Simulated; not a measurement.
## BiP (model cell, started as CsCl type), mode at q = (0, -0.5, -0.5) of 141.3i cm⁻¹, pattern of space group no. 129: energy from the parent against largest atomic shift, fitted and tested on a withheld row

System: BiP (model cell, started as CsCl type), mode at q = (0, -0.5, -0.5) of 141.3i cm⁻¹, pattern of space group no. 129, 2 Bi and 2 P in the cell. Cell as run: a = 3.527, b = 4.989, c = 4.989 Å, angles 90.0, 90.0, 90.0°, 4 atoms. From the study “What BiP (model cell, started as CsCl type) distorts into”.

Method: DFT PBEsol, scalar-relativistic, plane waves, PAW. Settings shared by all rows: cutoff 420 eV, Methfessel-Paxton occupations, smearing width 0.2 eV. Each path keeps the symmetry of its pattern, so a lower phase may lie along a pattern not tried. Spin-orbit coupling is left out, which can matter for the heavy elements here. A phonon run warned that its eigensolver left some bands unconverged in a pass. The starting cell was built on a prototype and not taken from a measurement, so the phase need not exist.

The table, with one value held back:

| largest atomic shift (Å) | energy from the parent (meV/atom) |
| --- | --- |
| 0 | 0.00 |
| 0.04 | -0.50 |
| 0.08 | -2.17 |
| 0.14 | -6.89 |
| 0.22 | ? |
| 0.32 | -23.79 |
| 0.45 | -17.94 |
| 0.6 | 23.28 |

Choose a law, fit it, and give the withheld energy from the parent (largest atomic shift = 0.22 Å).

**Law.** Measured from the parent, where it is zero, the energy is expanded in even powers of the amplitude, as for a mode whose two signs are alike. In symbols, E = c2 u² + c4 u⁴ + c6 u⁶, with energy from the parent in meV/atom.

**Fit.** Least squares on 6 rows gives c2 = -408.574, c4 = 1916.18 and c6 = -1670.92.

| largest atomic shift (Å) | computed | fit | computed − fit |
| --- | --- | --- | --- |
| 0.04 | -0.50 | -0.649 | 0.149 |
| 0.08 | -2.17 | -2.537 | 0.367 |
| 0.14 | -6.89 | -7.285 | 0.395 |
| 0.32 | -23.79 | -23.540 | -0.250 |
| 0.45 | -17.94 | -18.036 | 0.096 |
| 0.6 | 23.28 | 23.292 | -0.012 |

The quadratic term is negative, so the parent is unstable along this mode; the fit's minimum lies at u = 0.358 Å, 24.4 meV/atom down.

**Prediction.** At largest atomic shift = 0.22 Å the law predicts -15.476 meV/atom. The computed value is -15.49 meV/atom, 0.014 below the prediction (0.1 % of it). The row lies between fitted rows, so this is an interpolation. The miss is smaller than the rms residual of the fit, 0.253.

Wall times in the study that this comes from, which may hold more runs than are used here (BiP, cutoff 420 eV), all on 4 threads of Arm Neoverse V2, shared host:

| run | level | atoms | k-mesh | q-mesh | runs | wall time |
| --- | --- | --- | --- | --- | --- | --- |
| SCF | PBEsol | 2 | 6×6×6 | – | 1 | 0.36 s |
| cell relaxation | PBEsol | 2 | 12×12×12 | – | 2 | 2.6 to 3.8 s each |
| DFPT phonons | PBEsol | 2 | 12×12×12 | – | 1 | 5.9 s |
| DFPT phonons | PBEsol | 2 | 12×12×12 | 4×4×4 | 1 | 2.7 min |
| SCF | PBEsol | 4 | 12×8×8 | – | 8 | 2.3 to 3.3 s each |
| SCF | PBEsol, spin-orbit | 4 | 12×8×8 | – | 1 | 19 s |

[Hosts, paths, dates, database ids (printed as entryN), source tags and the programs' standing remarks are cut or masked in the printed files.]
